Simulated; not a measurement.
# Calculated records

**Twisted InSe bilayer, 38.21° (56 atoms): a short ab initio trajectory**

The cell holds 56 atoms: 28 In and 28 Se. Cell: a = 10.583 Å, b = 10.583 Å, c = 25.910 Å, α = 90.0°, β = 90.0°, γ = 120.0°. It derives from InSe. InSe (a = 4.0 A) under InSe (a = 4.0 A), bilayer, commensurate cell of 7 unit cells a layer, twist 38.21 deg; facing atoms 3.23 A apart; 12 A of vacuum; flat layers, displaced by a Gaussian of 0.01 A. Regions: layer 1, 28 atoms (14 In and 14 Se); layer 2, 28 atoms (14 In and 14 Se). Vacuum lies along c.

| Quantity | Value |
| --- | --- |
| method | Kohn-Sham DFT, PBE+D3(BJ), PAW (set soft_2, large core), plane waves |
| program | unnamed code |
| settings of one run | cutoff 420 eV, 1×1×1 k-mesh, Gaussian occupations, smearing width 0.025 eV, threads 4, repeats 1×1×1 |
| cost | 3 runs, 33 min in all on 4 threads of Arm Neoverse V2, shared host (the runs of this entry) |
| notes | One k-point samples the zone, so gaps and level spacings can miss the band edges. The program’s warnings: datasets by core and xc potential rough in thin density. The potential stands 5.65 eV above the highest filled level over the upper face and 5.62 eV under the lower one, a reading of the ionisation potential at this level on the run’s k-points, but a rough one: there is no dipole correction, and the values are taken inside the vacuum, not at the faces. |
| mean temperature, second half | 379.4 K |
| temperature swing, second half | 34.41 K |
| free energy per atom | -4088.7318 eV/atom |
| r.m.s. force component | 0.4781 eV/Å |
| spacing of highest filled and lowest empty level | 1.029 eV |
| potential in mid-vacuum, over the Fermi level | 5.123 eV |
| wall time of the 3 DFT runs | 33 min |

Over the second half of 260 fs the temperature averages 379 K with swings of 34 K r.m.s. The run spans 0.26 ps, too short for its means to be equilibrium values.

[Hosts, paths, dates, database ids (printed as entryN), source tags and the programs' standing remarks are cut or masked in the printed files.]
